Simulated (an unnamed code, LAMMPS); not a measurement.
# Elastic response of glassy 45P2O5-55ZnO (mol %) (85 atoms), part 2 of 4

Aim: relax glassy 45P2O5-55ZnO (mol %) (85 atoms), then change its volume and shape to read moduli from the stress.

unnamed code; Kohn-Sham DFT, PBEsol, PAW (set soft_1), plane waves.

The cell: 18 P, 11 Zn and 56 O. The quench rate of 500 K/ps is many orders above laboratory rates. The starting topology of bonds comes from the classical model. Only the Γ point is sampled.

So far. Step 2 (Single point at the start): The r.m.s. force at the start is 1.2 eV/Å.

**3. Cell and atoms relaxed**

Cell and atoms are freed together, to release stress as well as forces.

input.yaml

```yaml
crystal:
  lattice:
    - [10.5564, 0.0, 0.0]
    - [0.0, 10.5564, 0.0]
    - [0.0, 0.0, 10.5564]
  atoms:
    [... the 85 atom lines of step 2 ...]
kpoints:
  mp_grid: { grid: [1, 1, 1] }
hamiltonian:
  xc: pbesol
  pseudopotentials: { kind: paw, paw: { folder: soft_1 }, xc_functional: pbe }
scf:
  occupations: { method: fixed }
output:
  forces: true
relax:
  f_tol: 0.05
  max_steps: 150
  cell: {}
```

The run is started by

```sh
> dft run input.yaml --threads 4 --pin off --max-ram 8192MiB --backend cpu --events-out ev --progress --plain --runs-dir out
```

Numbers of over 12 decimals in the logs are rounded to 6 here.

Output:

```text
[...]
Crystal: 85 atoms, lattice volume = 1176.380 Å³
Basis set: ecut = 420 eV, 22983 PW (Γ), exchange–correlation on 144×144×144 points (8 copies of the dense FFT grid, shifted against one another)
Bands: 364, of which v1, the nominal top of the filled ones, is band 279 counted from 1 (278 counted from 0)
Symmetry: 1 space group operations
[...]
k-points: 1
[...]
SCF iter   1: F=—  HF=-80884.011634 eV  |F-HF|=—  |Δ(HF+E_count)|=         —  Δρ=1.20e-1  dr2=1.53e2  ethr=3.10e-3  ⟨swp⟩=5.0  Hψ=1313  notcnv=0  defer=78
[...]
SCF iter  13: F=—  HF=-80833.670032 eV  |F-HF|=—  |Δ(HF+E_count)|=   2.98e-7  Δρ=5.45e-6  dr2=2.80e-7  ethr=2.38e-10  ⟨swp⟩=3.0  Hψ=671  notcnv=0  defer=81
SCF iter  14: F=-80833.670032 eV  HF=-80833.670032 eV  |F-HF|=3.39e-9  |Δ(HF+E_count)|=   4.09e-8  Δρ=2.71e-6  dr2=6.40e-8  ethr=1.79e-11  ⟨swp⟩=5.0  Hψ=1280  notcnv=0
SCF 1 converged in 14 iterations: F = -80833.670032 eV  dr2 = 6.40e-8
[...]
relax step   1: F+E_penalty+E_count = -80833.67003165 eV  Δ(F+E_penalty+E_count) = +0.000e0 eV  max|allowed force component| = 4.133e0 eV/Å  Δτ_max = 0.0000 Å  P = -1.203 GPa  Ω = 1176.380 Å³  (14 SCF iters, dr2 threshold 1.00e-7 eV, accepted)
[... from here on, the SCF cycles and remarks between the steps are left out ...]
relax step   2: F+E_penalty+E_count = -80837.06115620 eV  Δ(F+E_penalty+E_count) = -3.391e0 eV  max|allowed force component| = 2.636e0 eV/Å  Δτ_max = 0.1267 Å  P = -0.104 GPa  Ω = 1138.929 Å³  energy of the carried Pulay correction = +9.372e-2 eV  (8 SCF iters, dr2 threshold 8.50e-6 eV, accepted)
relax step   3: F+E_penalty+E_count = -80840.01795987 eV  Δ(F+E_penalty+E_count) = -2.957e0 eV  max|allowed force component| = 1.046e0 eV/Å  Δτ_max = 0.1940 Å  P = +0.766 GPa  Ω = 1097.594 Å³  energy of the carried Pulay correction = +2.008e-1 eV  (9 SCF iters, dr2 threshold 8.50e-6 eV, accepted)
relax step   4: F+E_penalty+E_count = -80840.93469090 eV  Δ(F+E_penalty+E_count) = -9.167e-1 eV  max|allowed force component| = 1.698e0 eV/Å  Δτ_max = 0.2000 Å  P = +0.745 GPa  Ω = 1090.568 Å³  energy of the carried Pulay correction = +2.193e-1 eV  (8 SCF iters, dr2 threshold 8.50e-6 eV, accepted)
relax step   5: F+E_penalty+E_count = -80841.31820168 eV  Δ(F+E_penalty+E_count) = -3.835e-1 eV  max|allowed force component| = 8.569e-1 eV/Å  Δτ_max = 0.1271 Å  P = -0.460 GPa  Ω = 1087.194 Å³  energy of the carried Pulay correction = +2.283e-1 eV  (8 SCF iters, dr2 threshold 8.50e-6 eV, accepted)
relax step   6: F+E_penalty+E_count = -80841.63404874 eV  Δ(F+E_penalty+E_count) = -3.158e-1 eV  max|allowed force component| = 4.688e-1 eV/Å  Δτ_max = 0.2000 Å  P = -0.120 GPa  Ω = 1081.244 Å³  energy of the carried Pulay correction = +2.442e-1 eV  (8 SCF iters, dr2 threshold 8.50e-6 eV, accepted)
relax step   7: F+E_penalty+E_count = -80841.79003733 eV  Δ(F+E_penalty+E_count) = -1.560e-1 eV  max|allowed force component| = 4.478e-1 eV/Å  Δτ_max = 0.1890 Å  P = -0.049 GPa  Ω = 1076.131 Å³  energy of the carried Pulay correction = +2.579e-1 eV  (8 SCF iters, dr2 threshold 8.50e-6 eV, accepted)
relax step   8: F+E_penalty+E_count = -80841.91978271 eV  Δ(F+E_penalty+E_count) = -1.297e-1 eV  max|allowed force component| = 5.370e-1 eV/Å  Δτ_max = 0.2000 Å  P = +0.059 GPa  Ω = 1074.678 Å³  energy of the carried Pulay correction = +2.618e-1 eV  (8 SCF iters, dr2 threshold 8.50e-6 eV, accepted)
relax step   9: F+E_penalty+E_count = -80841.96097295 eV  Δ(F+E_penalty+E_count) = -4.119e-2 eV  max|allowed force component| = 4.536e-1 eV/Å  Δτ_max = 0.0828 Å  P = +0.174 GPa  Ω = 1078.419 Å³  energy of the carried Pulay correction = +2.517e-1 eV  (8 SCF iters, dr2 threshold 8.50e-6 eV, accepted)
relax step  10: F+E_penalty+E_count = -80842.03161817 eV  Δ(F+E_penalty+E_count) = -7.065e-2 eV  max|allowed force component| = 3.822e-1 eV/Å  Δτ_max = 0.2000 Å  P = -0.220 GPa  Ω = 1075.780 Å³  energy of the carried Pulay correction = +2.588e-1 eV  (8 SCF iters, dr2 threshold 8.50e-6 eV, accepted)
relax step  11: F+E_penalty+E_count = -80842.08715348 eV  Δ(F+E_penalty+E_count) = -5.554e-2 eV  max|allowed force component| = 2.527e-1 eV/Å  Δτ_max = 0.0872 Å  P = +0.178 GPa  Ω = 1074.648 Å³  energy of the carried Pulay correction = +2.619e-1 eV  (7 SCF iters, dr2 threshold 8.50e-6 eV, accepted)
relax step  12: F+E_penalty+E_count = -80842.13798512 eV  Δ(F+E_penalty+E_count) = -5.083e-2 eV  max|allowed force component| = 2.434e-1 eV/Å  Δτ_max = 0.0954 Å  P = +0.180 GPa  Ω = 1072.099 Å³  energy of the carried Pulay correction = +2.687e-1 eV  (8 SCF iters, dr2 threshold 3.99e-6 eV, accepted)
relax step  13: F+E_penalty+E_count = -80842.16610836 eV  Δ(F+E_penalty+E_count) = -2.812e-2 eV  max|allowed force component| = 3.322e-1 eV/Å  Δτ_max = 0.1482 Å  P = -0.452 GPa  Ω = 1073.210 Å³  energy of the carried Pulay correction = +2.657e-1 eV  (8 SCF iters, dr2 threshold 3.70e-6 eV, accepted)
[...]
relax step  30: F+E_penalty+E_count = -80842.48976201 eV  Δ(F+E_penalty+E_count) = +3.661e-3 eV  max|allowed force component| = 2.337e-1 eV/Å  Δτ_max = 0.0464 Å  P = -0.037 GPa  Ω = 1056.000 Å³  energy of the carried Pulay correction = +3.125e-1 eV  (8 SCF iters, dr2 threshold 1.19e-6 eV, accepted)
relax step  31: F+E_penalty+E_count = -80842.36187783 eV  Δ(F+E_penalty+E_count) = +1.279e-1 eV  max|allowed force component| = 5.241e-1 eV/Å  Δτ_max = 0.2000 Å  P = -0.000 GPa  Ω = 1056.268 Å³  energy of the carried Pulay correction = +3.117e-1 eV  (9 SCF iters, dr2 threshold 3.41e-6 eV, rejected (line search))
relax step  32: F+E_penalty+E_count = -80842.51059183 eV  Δ(F+E_penalty+E_count) = -2.083e-2 eV  max|allowed force component| = 2.007e-1 eV/Å  Δτ_max = 0.0541 Å  P = +0.127 GPa  Ω = 1054.407 Å³  energy of the carried Pulay correction = +3.168e-1 eV  (13 SCF iters, accepted)
relax step  33: F+E_penalty+E_count = -80842.48392117 eV  Δ(F+E_penalty+E_count) = +2.667e-2 eV  max|allowed force component| = 3.388e-1 eV/Å  Δτ_max = 0.1000 Å  P = -0.103 GPa  Ω = 1057.974 Å³  energy of the carried Pulay correction = +3.071e-1 eV  (8 SCF iters, dr2 threshold 2.52e-6 eV, rejected (line search))
relax step  34: F+E_penalty+E_count = -80842.51723453 eV  Δ(F+E_penalty+E_count) = -6.643e-3 eV  max|allowed force component| = 1.214e-1 eV/Å  Δτ_max = 0.0477 Å  P = -0.032 GPa  Ω = 1055.782 Å³  energy of the carried Pulay correction = +3.131e-1 eV  (13 SCF iters, accepted)
relax step  35: F+E_penalty+E_count = -80842.52001990 eV  Δ(F+E_penalty+E_count) = -2.785e-3 eV  max|allowed force component| = 6.327e-2 eV/Å  Δτ_max = 0.0500 Å  P = +0.029 GPa  Ω = 1055.732 Å³  energy of the carried Pulay correction = +3.132e-1 eV  (7 SCF iters, dr2 threshold 9.21e-7 eV, accepted)
relax step  36: F+E_penalty+E_count = -80842.50567804 eV  Δ(F+E_penalty+E_count) = +1.434e-2 eV  max|allowed force component| = 1.163e-1 eV/Å  Δτ_max = 0.0750 Å  P = -0.065 GPa  Ω = 1057.094 Å³  energy of the carried Pulay correction = +3.095e-1 eV  (9 SCF iters, dr2 threshold 2.50e-7 eV, rejected (line search))
relax step  37: F+E_penalty+E_count = -80842.52087953 eV  Δ(F+E_penalty+E_count) = -8.596e-4 eV  max|allowed force component| = 2.449e-2 eV/Å  Δτ_max = 0.0186 Å  P = -0.005 GPa  Ω = 1056.180 Å³  energy of the carried Pulay correction = +3.120e-1 eV  (12 SCF iters, accepted)
relax step  38: F+E_penalty+E_count = -80842.36071925 eV  Δ(F+E_penalty+E_count) = +1.602e-1 eV  max|allowed force component| = 2.501e-2 eV/Å  Δτ_max = 0.0000 Å  P = -0.290 GPa  Ω = 1056.180 Å³  stress off target by 3.64e-1 GPa  SCF on the basis re-selected at this cell (its energy is not comparable with the rows above)  (9 SCF iters)
relax step  39: F+E_penalty+E_count = -80842.37739796 eV  Δ(F+E_penalty+E_count) = -1.668e-2 eV  max|allowed force component| = 6.780e-2 eV/Å  Δτ_max = 0.0110 Å  P = +0.126 GPa  Ω = 1050.891 Å³  energy of the carried Pulay correction = +1.442e-2 eV  (8 SCF iters, dr2 threshold 3.31e-7 eV, accepted)
relax step  40: F+E_penalty+E_count = -80842.35668190 eV  Δ(F+E_penalty+E_count) = +2.072e-2 eV  max|allowed force component| = 2.742e-1 eV/Å  Δτ_max = 0.0563 Å  P = -0.077 GPa  Ω = 1050.277 Å³  energy of the carried Pulay correction = +1.611e-2 eV  (9 SCF iters, dr2 threshold 2.87e-7 eV, rejected (line search))
relax step  41: F+E_penalty+E_count = -80842.37828913 eV  Δ(F+E_penalty+E_count) = -8.912e-4 eV  max|allowed force component| = 2.776e-2 eV/Å  Δτ_max = 0.0145 Å  P = +0.031 GPa  Ω = 1051.572 Å³  energy of the carried Pulay correction = +1.257e-2 eV  (12 SCF iters, accepted)
relax step  42: F+E_penalty+E_count = -80842.37571405 eV  Δ(F+E_penalty+E_count) = +2.575e-3 eV  max|allowed force component| = 1.903e-1 eV/Å  Δτ_max = 0.0281 Å  P = -0.009 GPa  Ω = 1050.917 Å³  energy of the carried Pulay correction = +1.433e-2 eV  (10 SCF iters, dr2 threshold 7.49e-9 eV, rejected (line search))
relax step  43: F+E_penalty+E_count = -80842.38062918 eV  Δ(F+E_penalty+E_count) = -2.340e-3 eV  max|allowed force component| = 1.914e-2 eV/Å  Δτ_max = 0.0141 Å  P = +0.008 GPa  Ω = 1050.895 Å³  energy of the carried Pulay correction = +1.440e-2 eV  (11 SCF iters, accepted)
relax step  44: F+E_penalty+E_count = -80842.36598385 eV  Δ(F+E_penalty+E_count) = +1.465e-2 eV  max|allowed force component| = 1.919e-2 eV/Å  Δτ_max = 0.0000 Å  P = -0.008 GPa  Ω = 1050.895 Å³  stress off target by 1.83e-2 GPa  SCF on the basis re-selected at this cell (its energy is not comparable with the rows above)  (6 SCF iters)
[...]
SCF converged after 6 iterations
Free energy (F): -80842.365984 eV
[...]
Internal energy: -80842.365984 eV  (E = F + TS)
E sigma→0 (E₀):  -80842.365984 eV
Fermi energy:    4.224450 eV
[...]
Σ components = -80842.365984   (vs F -80842.365984, Δ=0.00e0)
--- Forces (eV/Å), atoms counted from 1 ---
  atom   1  P      0.00004883     0.00772824    -0.00564745
  atom   2  P     -0.00281400     0.00577978     0.00404352
  atom   3  P     -0.00004704    -0.00323974    -0.00281156
  atom   4  P      0.01260041     0.00179027    -0.00704373
[...]
atom  85  O      0.00103486    -0.00192238     0.00135966
  max |Σ_I F_I| component: 3.22e-6 eV/Å
--- Stress (GPa, compression-positive) ---
       -0.004020       0.000155       0.005344
        0.000155      -0.004624      -0.000011
        0.005345      -0.000011      -0.016244
  P = ⅓ Tr σ = -0.0083 GPa (-0.083 kbar)
--- Relaxed structure (42 steps of the walk, 34 accepted, 2 SCFs on fresh bases) ---
  F+E_penalty+E_count = -80842.36598385 eV   max|allowed force component| = 1.919e-2 eV/Å   (the final SCF, on the basis selected at the relaxed cell)
  cell:  # Å, volume = 1050.8945 Å³
    - [10.363237, -0.060959, 0.056523]
    - [-0.060959, 10.452854, -0.163243]
    - [0.056523, -0.163243, 9.704455]
  atoms:
    - { symbol: P, position: [0.722948, 0.037883, 0.880693] }
    - { symbol: P, position: [0.721478, 0.857456, 0.345823] }
    - { symbol: P, position: [0.204357, 0.103509, 0.943713] }
    - { symbol: P, position: [0.659591, 0.260793, 0.241442] }
[...]
- { symbol: O, position: [0.414306, 0.976724, 0.694227] }
```

Elapsed: 7 min, on 4 threads of Arm Neoverse V2, shared host; peak memory 1.4 GiB.

The relaxation converged after 42 steps, with a largest force component of 0.019 eV/Å.

**4. Single point at the relaxed geometry**

The electronic structure is read at the final geometry, in a run of its own.

input.yaml

```yaml
crystal:
  lattice:
    - [10.36324, -0.06096, 0.05652]
    - [-0.06096, 10.45285, -0.16324]
    - [0.05652, -0.16324, 9.70445]
  atoms:
    - { symbol: P, position: [0.72295, 0.03788, 0.88069] }
    - { symbol: P, position: [0.72148, 0.85746, 0.34582] }
    - { symbol: P, position: [0.20436, 0.10351, 0.94371] }
    - { symbol: P, position: [0.65959, 0.26079, 0.24144] }
    - { symbol: P, position: [0.40467, 0.14336, 0.34047] }
    - { symbol: P, position: [0.15477, 0.42407, 0.81365] }
    [... 73 atom lines left out ...]
    - { symbol: O, position: [0.85076, 0.91545, 0.25376] }
    - { symbol: O, position: [0.17331, 0.70177, 0.99641] }
    - { symbol: O, position: [0.96436, 0.55952, 0.6012] }
    - { symbol: O, position: [0.32437, 0.25619, 0.37473] }
    - { symbol: O, position: [0.50427, 0.71214, 0.54933] }
    - { symbol: O, position: [0.41431, 0.97672, 0.69423] }
kpoints:
  mp_grid: { grid: [1, 1, 1] }
hamiltonian:
  xc: pbesol
  pseudopotentials: { kind: paw, paw: { folder: soft_1 }, xc_functional: pbe }
scf:
  occupations: { method: fixed }
output:
  forces: true
  stress: true
  populations: true
  dos:
    method: { smearing: { sigma: 0.15 } }
    de: 0.1
    projected: { site_lists: { O: [O], P: [P], Zn: [Zn] } }
  eigenvalues: true
  write_density: true
  write_potential: true
  volumetric_format: npy
  elf: true
```

Output:

```text
[...]
Crystal: 85 atoms, lattice volume = 1050.894 Å³
Basis set: ecut = 420 eV, 20551 PW (Γ), exchange–correlation on 144×144×144 points (8 copies of the dense FFT grid, shifted against one another)
Bands: 364, of which v1, the nominal top of the filled ones, is band 279 counted from 1 (278 counted from 0)
Symmetry: 1 space group operations
[...]
k-points: 1
[...]
SCF iter   1: F=—  HF=-80889.477801 eV  |F-HF|=—  |Δ(HF+E_count)|=         —  Δρ=1.24e-1  dr2=1.45e2  ethr=3.10e-3  ⟨swp⟩=5.0  Hψ=1447  notcnv=0  defer=79
[...]
SCF iter  14: F=-80842.365983 eV  HF=-80842.365983 eV  |F-HF|=2.31e-8  |Δ(HF+E_count)|=   7.27e-8  Δρ=2.88e-6  dr2=7.86e-8  ethr=1.79e-11  ⟨swp⟩=27.0  Hψ=4542  notcnv=0
SCF 1 converged in 14 iterations: F = -80842.365983 eV  dr2 = 7.86e-8
[...]
SCF converged after 14 iterations
Free energy (F): -80842.365983 eV
[...]
Internal energy: -80842.365983 eV  (E = F + TS)
E sigma→0 (E₀):  -80842.365983 eV
Fermi energy:    4.224431 eV
[...]
--- Forces (eV/Å), atoms counted from 1 ---
  atom   1  P     -0.00402281     0.00982421    -0.00469433
  atom   2  P     -0.00150118     0.00064047     0.00699836
  atom   3  P     -0.00073740    -0.00269204    -0.00212884
  atom   4  P      0.01277834     0.00368192    -0.00809371
  atom   5  P     -0.00306300    -0.00339563    -0.00601112
  atom   6  P     -0.00011956    -0.00556614    -0.00051913
  atom   7  P      0.00235835     0.00881789     0.00649914
  atom   8  P      0.00939204     0.00197624    -0.00547028
  atom   9  P     -0.00006479     0.00573414    -0.00462674
  atom  10  P      0.00915826     0.00867892    -0.01416687
  atom  11  P      0.00226890     0.01087454    -0.00667120
  atom  12  P      0.00348333    -0.00142227    -0.02321532
  atom  13  P      0.00497536     0.00280791    -0.00108293
  atom  14  P     -0.00727539     0.00988179    -0.00634440
[...]
atom  84  O     -0.00030391    -0.00008707    -0.00285655
  atom  85  O      0.00025538    -0.00014374    -0.00061802
  max |Σ_I F_I| component: 4.32e-5 eV/Å
--- Stress (GPa, compression-positive) ---
       -0.005146       0.000039       0.005927
        0.000038      -0.007472      -0.000034
        0.005929      -0.000034      -0.015151
  P = ⅓ Tr σ = -0.0093 GPa (-0.093 kbar)
--- Band table (eV) ---
[...]
--- Löwdin populations: 85 sites ---
  site symbol       q [e]
     0      P      2.9126
     1      P      2.9425
     2      P      2.9684
[...]
84      O      6.8486
  spilling = 0.014837 (of n_electrons = 558.000000)
```

The job ended after 19 s (4 threads; peak memory 1.4 GiB; 72 s of CPU time).

Numbers from this run:

```
free energy                                      : -80842.3660 eV
free energy per atom                             : -951.0867 eV/atom
SCF cycles                                       : 14
pressure                                         : -0.009256 GPa
r.m.s. force component                           : 0.00487 eV/Å
longest force                                    : 0.02352 eV/Å
Fermi energy                                     : 4.224 eV
gap (highest filled to lowest empty level) : 3.393 eV
spilling of the projection                       : 0.01484
```

(Continued in part 3 of 4.)

[Logs are printed without paths, hosts, clocks, repeated set-up lines and the standing remarks that a program may print on its own settings, such as how far it seeks lower states.]

[Hosts, paths, dates, database ids (printed as entryN), source tags and the programs' standing remarks are cut or masked in the printed files.]
